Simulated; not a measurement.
# linear Sc chain: one bond drawn out, part 2 of 5

Aim: how does the conductance of a linear Sc chain fall as one bond is opened?

DFT revPBE, plane waves, PAW; relaxation of a chain's period (the session's first sound run).

So far. Step 2 (Relaxing the period): The cell's length comes to 2.982 Å with an absolute moment of 1.73 μB a cell.

## (3) The perfect wire

This step: DFT revPBE, plane waves, PAW; channels and complex bands of a perfect chain.

At the relaxed period the Bloch states of the perfect chain are found at each energy: those that move forward count the open channels, and those that decay describe how a disturbance dies away inside the wire itself. An energy step of 0.035 eV is under the 0.039 eV that the program asks for its thermal average at 300 K.

The input, input.yaml:

```yaml
crystal:
  lattice:
    - [7.5, 0.0, 0.0]
    - [0.0, 7.5, 0.0]
    - [0.0, 0.0, 2.9824077188]
  atoms:
    - { symbol: Sc, position: [0.5, 0.5, 0.0], spin: 1.06 }
magnetization:
  spin_polarized: true
kpoints:
  mp_grid: { grid: [1, 1, 27] }
scf:
  occupations: { method: fermi_dirac, width: 0.05 }
hamiltonian:
  xc: revpbe
output:
  transmission:
    e_range: [-2, 2]
    de: 0.035
    kmesh: [1, 1]
    reduced_basis: true
    leads: [[0, 0]]
```

The run is started by

```sh
$ dft run input.yaml --threads 4 --pin off --max-ram 8192MiB --backend cpu --events-out ev --progress --plain --runs-dir out
```

Numbers of over 12 decimals in the logs are rounded to 6 here.

The program printed:

```text
Warning: where an SCF of this run starts from atoms to list the orders of its open shells, Sc (site 0, from 0) starts with 1.00 μB on its 3d shell, in the place of the 1.06 μB that the deck gives it: its open shells can hold no more by Hund's first rule. To start from spheres of the given moment, type scf.initial_density.shell_occupations: []
[...]
Crystal: 1 atoms, lattice volume = 167.760 Å³
Basis set: ecut = 420 eV, 3289 PW (Γ)
Bands: 11, of which v1, the nominal top of the filled ones, is band 6 counted from 1 (5 counted from 0)
Symmetry: 16 space group operations
[...]
k-points: 14 of 27
[...]
Starting moments: Σ|m| = 1.06 μB on 1 of 1 site
[...]
SCF iter   1: F=—  HF=-2136.053916 eV  |F-HF|=—  |Δ(HF+E_count)|=         —  Δρ=1.49e-2 (↑1.49e-2 ↓5.12e-3)  dr2=1.14e0  dr2_m=5.97e-2  M=1.475 μB ∫|m|=1.475 μB  β_m=0.30  ethr=3.10e-3  ⟨swp⟩=4.4  Hψ=1750  notcnv=0
[...]
SCF iter  11: F=-2136.229513 eV  HF=-2136.229513 eV  |F-HF|=2.75e-10  |Δ(HF+E_count)|=   2.25e-9  Δρ=2.64e-7 (↑2.64e-7 ↓2.11e-7)  dr2=2.33e-10  dr2_m=5.08e-11  M=1.742 μB ∫|m|=1.742 μB  ethr=3.49e-11  ⟨swp⟩=1.2  Hψ=966  notcnv=0
SCF 1 converged in 11 iterations: F = -2136.229513 eV  dr2 = 2.33e-10
[...]
the search or the solves at the SCF's close seem to have found levels that the self-consistency loop had missed (the run counts 1). By its estimate they hold under 1e-12 electrons; where the run keeps them, the occupations were computed again with them
transmission: 8 of 48 steps passed
transmission: 12 of 48 steps passed
[...]
transmission: 48 of 48 steps passed
SCF converged after 11 iterations
Magnetization: 1.7416 μB (6.3708 up, 4.6292 down)
Absolute magnetization: 1.7416 μB (∫|ρ↑−ρ↓|, with the PAW one-centre terms)
[...]
Per-site moments (μB) at R_I (Å): [(1.069384, 1.230243184005)]
Free energy (F): -2136.229513 eV
[...]
Internal energy: -2136.210129 eV  (E = F + TS)
E sigma→0 (E₀):  -2136.219821 eV
Entropy (-TS):   -0.019384 eV (-19.384 meV/atom)
Fermi energy:    -0.866439 eV
[...]
--- Band table (eV; the first three rows and the last of 28) ---
  k-point 0 ↑: bands = [... 2 lower, -30.5737, -30.0447, -3.9503, -1.3168, -0.8452, -0.6848, -0.1308, -0.1308, ... 1 higher]
  k-point 1 ↑: bands = [... 2 lower, -30.5730, -30.0512, -3.9161, -1.2946, -0.8351, -0.6758, -0.1684, -0.1684, ... 1 higher]
  k-point 2 ↑: bands = [... 2 lower, -30.5709, -30.0705, -3.8141, -1.2285, -0.8052, -0.6489, -0.2703, -0.2703, ... 1 higher]
  k-point 13 ↓: bands = [... 2 lower, -29.7873, -29.2323, -0.4214, -0.4214, 0.6050, 0.6275, 0.7514, 1.4585, ... 1 higher]
--- Transmission ---
  basis      : 497 plane waves across, 4 finite elements along
  points     : 1, standing for a mesh of 1 x 1
  filling    : by the input's occupations and mesh, since the crystals that have channels conduct as metals do. If one of these is a semiconductor, that mesh has misplaced its level
  energies   : 115 from -2.000000 to 1.990000 eV about the Fermi level, 0.035000 eV apart; the leads are filled to 0.000000 eV, and channels, transmission and decay are at -0.005000 eV
  crystal 0  : Sc1, at the sites [0, 0], period 2.9824 Å: whole cells are its period
    offset         : up to 0.0000 Å between an atom of the period and one for which it stands
    filled         : 11.5 meV under the level at which it is neutral
    channels       : 4.000000e0 up, 1.000000e0 down
    conductance    : 3.6547e14 S/m² at 300 K; may be off by some 0.0 % by where its bands' edges are placed, 1.9 % from the distance to neutral
```

Run time: 5.7 s. Hardware: 4 threads of AMD EPYC 9R45, shared host; peak memory 0.51 GiB.

Numbers from this step:

```yaml
energy_at_zero_smearing: -2136.2198 eV
total_moment: 1.742 μB
absolute_moment: 1.742 μB
channels_at_the_energy_nearest_the_fermi_level_spin_up: 4
channels_at_the_energy_nearest_the_fermi_level_spin_down: 1
conductance_of_the_lead_as_this_run_defines_it: 2.653 G₀
band_gap: 0 eV
```

Table of open channels of the lead by energy, zero at the Fermi level:

| energy (eV) | spin up | spin down |
| --- | --- | --- |
| -2.000 | 1 | 0 |
| -1.895 | 1 | 1 |
| -1.790 | 1 | 1 |
| -1.685 | 1 | 1 |
| -1.615 | 1 | 1 |
| -1.510 | 1 | 1 |
| -1.405 | 1 | 1 |
| -1.300 | 1 | 1 |
| -1.195 | 1 | 1 |
| -1.090 | 1 | 1 |
| -0.985 | 1 | 1 |
| -0.915 | 1 | 1 |
| -0.810 | 3 | 1 |
| -0.705 | 3 | 1 |
| -0.600 | 3 | 1 |
| -0.495 | 3 | 1 |
| -0.390 | 4 | 1 |
| -0.285 | 4 | 1 |
| -0.215 | 4 | 1 |
| -0.110 | 4 | 1 |
| -0.005 | 4 | 1 |
| 0.100 | 5 | 1 |
| 0.205 | 6 | 1 |
| 0.310 | 6 | 1 |
| 0.415 | 6 | 2 |
| 0.485 | 6 | 4 |
| 0.590 | 6 | 4 |
| 0.695 | 6 | 5 |
| 0.800 | 4 | 6 |
| 0.905 | 3 | 6 |
| 1.010 | 2 | 6 |
| 1.115 | 2 | 6 |
| 1.185 | 2 | 6 |
| 1.290 | 2 | 6 |
| 1.395 | 0 | 6 |
| 1.500 | 0 | 2 |
| 1.605 | 0 | 2 |
| 1.710 | 0 | 1 |
| 1.815 | 2 | 1 |
| 1.885 | 2 | 1 |

Spin up; the slowest values at each energy, most degenerate partners merged, listed up to 1.5 1/Å. The Im kz of the slowest decaying states by energy, zero at the Fermi level:

| energy (eV) | decay 1 (Å⁻¹) | decay 2 (Å⁻¹) | decay 3 (Å⁻¹) | decay 4 (Å⁻¹) |
| --- | --- | --- | --- | --- |
| -2.000 | 0.597 | 0.633 | 0.922 | 0.993 |
| -1.790 | 0.542 | 0.590 | 0.883 | 0.954 |
| -1.615 | 0.490 | 0.551 | 0.847 | 0.919 |
| -1.405 | 0.416 | 0.501 | 0.801 | 0.875 |
| -1.195 | 0.321 | 0.444 | 0.750 | 0.826 |
| -0.985 | 0.172 | 0.377 | 0.693 | 0.772 |
| -0.810 | 0.311 | 0.639 | 0.722 | 0.897 |
| -0.600 | 0.202 | 0.563 | 0.653 | 0.865 |
| -0.390 | 0.469 | 0.570 | 0.832 | 1.00 |
| -0.215 | 0.363 | 0.485 | 0.804 | 0.977 |
| -0.005 | 0.125 | 0.342 | 0.769 | 0.946 |
| 0.205 | 0.733 | 0.914 | 1.11 | 1.23 |
| 0.415 | 0.696 | 0.880 | 1.07 | 1.21 |
| 0.590 | 0.666 | 0.851 | 1.04 | 1.19 |
| 0.800 | 0.0979 | 0.629 | 0.814 | 1.01 |
| 1.010 | 0.182 | 0.217 | 0.291 | 0.595 |
| 1.185 | 0.205 | 0.358 | 0.396 | 0.570 |
| 1.395 | 0.0815 | 0.196 | 0.460 | 0.483 |
| 1.605 | 0.135 | 0.158 | 0.532 | 0.536 |
| 1.815 | 0.203 | 0.533 | 0.588 | 0.601 |

Spin down; the slowest values at each energy, most degenerate partners merged, listed up to 1.5 1/Å. The Im kz of the slowest decaying states by energy, zero at the Fermi level:

| energy (eV) | decay 1 (Å⁻¹) | decay 2 (Å⁻¹) | decay 3 (Å⁻¹) | decay 4 (Å⁻¹) |
| --- | --- | --- | --- | --- |
| -2.000 | 0.0779 | 0.749 | 0.873 | 1.02 |
| -1.790 | 0.715 | 0.842 | 0.989 | 1.07 |
| -1.615 | 0.685 | 0.814 | 0.961 | 1.04 |
| -1.405 | 0.648 | 0.778 | 0.924 | 1.00 |
| -1.195 | 0.609 | 0.740 | 0.886 | 0.962 |
| -0.985 | 0.567 | 0.699 | 0.845 | 0.920 |
| -0.810 | 0.529 | 0.661 | 0.808 | 0.883 |
| -0.600 | 0.480 | 0.610 | 0.759 | 0.834 |
| -0.390 | 0.426 | 0.553 | 0.705 | 0.781 |
| -0.215 | 0.374 | 0.498 | 0.655 | 0.730 |
| -0.005 | 0.299 | 0.418 | 0.585 | 0.661 |
| 0.205 | 0.196 | 0.310 | 0.499 | 0.579 |
| 0.415 | 0.106 | 0.386 | 0.472 | 0.725 |
| 0.590 | 0.237 | 0.348 | 0.687 | 0.896 |
| 0.800 | 0.636 | 0.861 | 1.08 | 1.19 |
| 1.010 | 0.578 | 0.825 | 1.04 | 1.17 |
| 1.185 | 0.518 | 0.793 | 1.01 | 1.15 |
| 1.395 | 0.403 | 0.753 | 0.972 | 1.13 |
| 1.605 | 0.234 | 0.270 | 0.337 | 0.711 |
| 1.815 | 0.0750 | 0.367 | 0.386 | 0.415 |

By hand: the program gives 3.6547 × 10^14 S/m² over the cell's cross-section of 56.25 Å² = 5.625 × 10^-19 m², so one cell conducts 2.056 × 10^-4 S. Divided by G0 = 2e²/h = 7.748 × 10^-5 S this is 2.65 G0, a resistance of 4.86 kΩ.

At the computed energy nearest the Fermi level there are 4 spin-up and 1 spin-down channels, and the thermal average gives 2.65 G₀.

## (4) Transmission between the leads, stretch of the bond -0.2 Å

This step: DFT revPBE, plane waves, PAW; transmission of a junction in a chain.

System of this step: linear Sc chain. The cell holds 12 atoms: 12 Sc. Cell: a = 7.500 Å, b = 7.500 Å, c = 35.589 Å, α = 90.0°, β = 90.0°, γ = 90.0°. Vacuum lies along a and b. The structure's axis is c.

The cell is now read as a scatterer between two semi-infinite leads, named by two sites one period apart. The scattering states in its self-consistent potential are matched to the leads' states at each energy. One point across is taken, as for a wire in vacuum.

The input, input.yaml:

```yaml
crystal:
  lattice:
    - [7.5, 0.0, 0.0]
    - [0.0, 7.5, 0.0]
    - [0.0, 0.0, 35.5888926251]
  atoms:
    - { symbol: Sc, position: [0.5, 0.5, 0.0], spin: 1.06 }
    - { symbol: Sc, position: [0.5, 0.5, 0.083801644], spin: 1.06 }
    - { symbol: Sc, position: [0.5, 0.5, 0.167603288], spin: 1.06 }
    - { symbol: Sc, position: [0.5, 0.5, 0.251404933], spin: 1.06 }
    - { symbol: Sc, position: [0.5, 0.5, 0.335206577], spin: 1.06 }
    - { symbol: Sc, position: [0.5, 0.5, 0.419008221], spin: 1.06 }
    - { symbol: Sc, position: [0.5, 0.5, 0.497190135], spin: 1.06 }
    - { symbol: Sc, position: [0.5, 0.5, 0.580991779], spin: 1.06 }
    - { symbol: Sc, position: [0.5, 0.5, 0.664793423], spin: 1.06 }
    - { symbol: Sc, position: [0.5, 0.5, 0.748595067], spin: 1.06 }
    - { symbol: Sc, position: [0.5, 0.5, 0.832396712], spin: 1.06 }
    - { symbol: Sc, position: [0.5, 0.5, 0.916198356], spin: 1.06 }
magnetization:
  spin_polarized: true
kpoints:
  mp_grid: { grid: [1, 1, 4] }
scf:
  occupations: { method: fermi_dirac, width: 0.05 }
hamiltonian:
  xc: revpbe
output:
  transmission:
    e_range: [-2, 2]
    de: 0.035
    kmesh: [1, 1]
    reduced_basis: true
    leads: [[11, 0]]
  dos: { projected: true, e_range: [-4, 3] }
  write_potential: true
  write_density: true
  volumetric_format: npy
```

The program printed:

```text
[...]
Crystal: 12 atoms, lattice volume = 2001.875 Å³
Basis set: ecut = 420 eV, 39159 PW (Γ)
Bands: 87, of which v1, the nominal top of the filled ones, is band 66 counted from 1 (65 counted from 0)
Symmetry: 16 space group operations
[...]
k-points: 3 of 4
[...]
Starting moments: Σ|m| = 12.72 μB on 12 of 12 sites
[...]
SCF iter   1: F=—  HF=-25631.851079 eV  |F-HF|=—  |Δ(HF+E_count)|=         —  Δρ=1.48e-2 (↑1.48e-2 ↓6.30e-3)  dr2=1.59e1  dr2_m=5.85e-1  M=15.810 μB ∫|m|=15.810 μB  β_m=0.30  ethr=3.10e-3  ⟨swp⟩=7.8  Hψ=1912  notcnv=0
[...]
SCF iter  13: F=-25634.724806 eV  HF=-25634.724806 eV  |F-HF|=1.22e-8  |Δ(HF+E_count)|=   7.11e-7  Δρ=6.42e-7 (↑6.42e-7 ↓4.94e-7)  dr2=2.43e-8  dr2_m=3.30e-9  M=21.067 μB ∫|m|=21.067 μB  ethr=7.56e-11  ⟨swp⟩=11.7  Hψ=2724  notcnv=0
SCF 1 converged in 13 iterations: F = -25634.724806 eV  dr2 = 2.43e-8
[...]
transmission: 90 of 540 steps passed
transmission: 135 of 540 steps passed
[...]
transmission: 540 of 540 steps passed
WARN: The input density's exchange-correlation potential varies sharply where the density is thin. Do not read a vacuum level from v_tot or v_xc, or from such a field of the output density. On a cell that repeats whose density bears no net charge and no dipole along the vacuum's axis use v_es (v_loc + v_h of the components); under efield.dipole_correction with no amplitude use v_es + v_field, which holds any external [...]
SCF converged after 13 iterations
Magnetization: 21.0673 μB (76.5337 up, 55.4663 down)
Absolute magnetization: 21.0673 μB (∫|ρ↑−ρ↓|, with the PAW one-centre terms)
[...]
Per-site moments (μB) at R_I (Å): [(1.071652, 1.230243), (1.065861, 1.230243), (1.076637, 1.230243), (1.063329, 1.230243), (1.076318, 1.230243), (1.021012, 1.147743), (1.021012, 1.147743), (1.076318, 1.230243), (1.063329, 1.230243), (1.076637, 1.230243), (1.065861, 1.230243), (1.071652, 1.230243)]
Free energy (F): -25634.724806 eV
[...]
Internal energy: -25634.468721 eV  (E = F + TS)
E sigma→0 (E₀):  -25634.596763 eV
Entropy (-TS):   -0.256086 eV (-21.340 meV/atom)
Fermi energy:    -0.860401 eV
[...]
--- Band table (eV; the first three rows and the last of 6) ---
  k-point 0 ↑: bands = [... 62 lower, -1.5523, -1.4681, -1.4681, -1.4399, -1.4399, -1.3477, -1.2359, -1.1962, ... 31 higher]
  k-point 1 ↑: bands = [... 62 lower, -1.5263, -1.5263, -1.3744, -1.3744, -1.3473, -1.3034, -1.2627, -1.1894, ... 31 higher]
  k-point 2 ↑: bands = [... 62 lower, -1.5742, -1.5742, -1.3401, -1.3103, -1.3103, -1.2821, -1.2586, -1.2586, ... 31 higher]
  k-point 2 ↓: bands = [... 62 lower, -0.2770, -0.2770, -0.2581, -0.2581, -0.2360, -0.2200, -0.1584, -0.1556, ... 31 higher]
--- Transmission ---
  basis      : 497 plane waves across, 45 finite elements along
  points     : 1, standing for a mesh of 1 x 1
[...]
crystal 0  : Sc1, at the sites [11, 0], period 2.9824 Å, over 35.79 Å; its Hamiltonian steps by up to 21.3 meV
[...]
filled         : 14.3 meV under the level at which it is neutral
    channels       : 4.000000e0 up, 1.000000e0 down
[...]
junction   : crystal 0 to crystal 0, -1.49 to 31.12 Å
    transmission   : 3.453884e0 up, 9.594737e-1 down
    error estimate : 6.534035e-4 up, 4.467086e-5 down from the reduction of the transverse basis, at the most 2.590315e-2 at 1.395000 eV
    conductance    : 3.2050e14 S/m² at 300 K (3.2068e14 on every other energy)
    error estimate : 0.1 % from the energy spacing and 0.0 % from band edges of the leads and from resonances (wavevectors taken as independent; lower de), 0.0 % from the reduction of the transverse basis, 4.7 % from the steps of its leads' Hamiltonians or their offsets (lay more layers), 2.3 % from the distance to neutral
    resistance     : 2.8207e-4 Ω µm² beyond half of each lead's own
```

Elapsed: 36 s, on 4 threads; peak memory 4.1 GiB; 2.2 min of CPU time.

Numbers from this step:

- energy at zero smearing: -25634.5968 eV
- total moment: 21.07 μB
- absolute moment: 21.07 μB
- transmission at the energy nearest the Fermi level, spin up: 3.454
- transmission at the energy nearest the Fermi level, spin down: 0.9595
- step of the lead's Hamiltonian: 21.3 meV
- conductance of the lead as this run defines it: 2.637 G₀
- conductance of the junction: 2.327 G₀

Transmission against energy, zero at the Fermi level:

| energy (eV) | spin up | spin down |
| --- | --- | --- |
| -2.000 | 0.989 | 0 |
| -1.790 | 0.993 | 1.000 |
| -1.615 | 0.995 | 0.996 |
| -1.405 | 0.996 | 0.977 |
| -1.195 | 0.996 | 0.947 |
| -0.985 | 0.997 | 0.957 |
| -0.810 | 2.29 | 0.978 |
| -0.600 | 2.84 | 0.982 |
| -0.390 | 3.23 | 0.963 |
| -0.215 | 3.51 | 0.948 |
| -0.005 | 3.45 | 0.959 |
| 0.205 | 5.43 | 0.987 |
| 0.415 | 5.39 | 1.87 |
| 0.590 | 5.61 | 3.75 |
| 0.800 | 3.03 | 5.68 |
| 0.975 | 1.88 | 5.92 |
| 1.010 | 1.85 | 5.86 |
| 1.115 | 1.73 | 5.61 |
| 1.185 | 1.64 | 5.71 |
| 1.395 | 0 | 5.01 |
| 1.605 | 0 | 1.71 |
| 1.815 | 0.488 | 0.993 |

The open channels of the lead by energy, zero at the Fermi level:

| energy (eV) | spin up | spin down |
| --- | --- | --- |
| -2.00 | 1 | 0 |
| -1.90 | 1 | 1 |
| -1.79 | 1 | 1 |
| -1.69 | 1 | 1 |
| -1.58 | 1 | 1 |
| -1.48 | 1 | 1 |
| -1.37 | 1 | 1 |
| -1.23 | 1 | 1 |
| -1.12 | 1 | 1 |
| -1.02 | 1 | 1 |
| -0.92 | 1 | 1 |
| -0.81 | 3 | 1 |
| -0.70 | 3 | 1 |
| -0.60 | 3 | 1 |
| -0.49 | 3 | 1 |
| -0.39 | 4 | 1 |
| -0.28 | 4 | 1 |
| -0.18 | 4 | 1 |
| -0.07 | 4 | 1 |
| -0.01 | 4 | 1 |
| 0.07 | 5 | 1 |
| 0.17 | 5 | 1 |
| 0.28 | 6 | 1 |
| 0.38 | 6 | 2 |
| 0.48 | 6 | 4 |
| 0.59 | 6 | 4 |
| 0.69 | 6 | 4 |
| 0.80 | 4 | 6 |
| 0.91 | 3 | 6 |
| 1.01 | 2 | 6 |
| 1.11 | 2 | 6 |
| 1.22 | 2 | 6 |
| 1.36 | 0 | 6 |
| 1.47 | 0 | 4 |
| 1.57 | 0 | 2 |
| 1.68 | 0 | 1 |
| 1.78 | 2 | 1 |
| 1.89 | 2 | 1 |
| 1.99 | 2 | 1 |

Projected DOS an atom over height of the atomic layer and energy from the Fermi level. Layers: Sc Sc Sc Sc Sc Sc Sc Sc Sc Sc Sc Sc (hydrogen named only where alone); broadened by a Gaussian of 0.15 eV, since few k-points sample the long cell.

Ten even steps from '0' (0.00 states/eV) to '9' (4.78 states/eV), each cell a mean:
```
233322333233
666755766666
878877887888
999988999999
999999999999
667666676666
444433444444
333333333333
334333343333
333344333333
111122111111
010111101011
111111111111
111111111111
000000000000
000000000000
000000000000
110000001100
000000000000
000000000000
000000000000
000000000000
```
Columns: height of the atomic layer (Å) from 2.98 to 35.6; rows upwards: energy from the Fermi level (eV) from -3.98 to 1.47.

Site moment by atom:

| atom | site moment (μB) |
| --- | --- |
| Sc1 | 1.07 |
| Sc2 | 1.07 |
| Sc3 | 1.08 |
| Sc4 | 1.06 |
| Sc5 | 1.08 |
| Sc6 | 1.02 |
| Sc7 | 1.02 |
| Sc8 | 1.08 |
| Sc9 | 1.06 |
| Sc10 | 1.08 |
| Sc11 | 1.07 |
| Sc12 | 1.07 |

By hand: the program gives 3.2050 × 10^14 S/m² over the cell's cross-section of 56.25 Å² = 5.625 × 10^-19 m², so one cell conducts 1.803 × 10^-4 S. Divided by G0 = 2e²/h = 7.748 × 10^-5 S this is 2.33 G0, a resistance of 5.55 kΩ.

The conductance is 2.33 G₀, with 4 spin-up and 1 spin-down channels open in the lead. The lead's Hamiltonian steps by 21.3 meV, which the program lets pass, though it counts in the error estimate.

[end of part 2 of 5]

[Logs are printed without paths, hosts, clocks, repeated set-up lines and the standing remarks that a program may print on its own settings, such as how far it seeks lower states.]

[Hosts, paths, dates, database ids (printed as entryN), source tags and the programs' standing remarks are cut or masked in the printed files.]
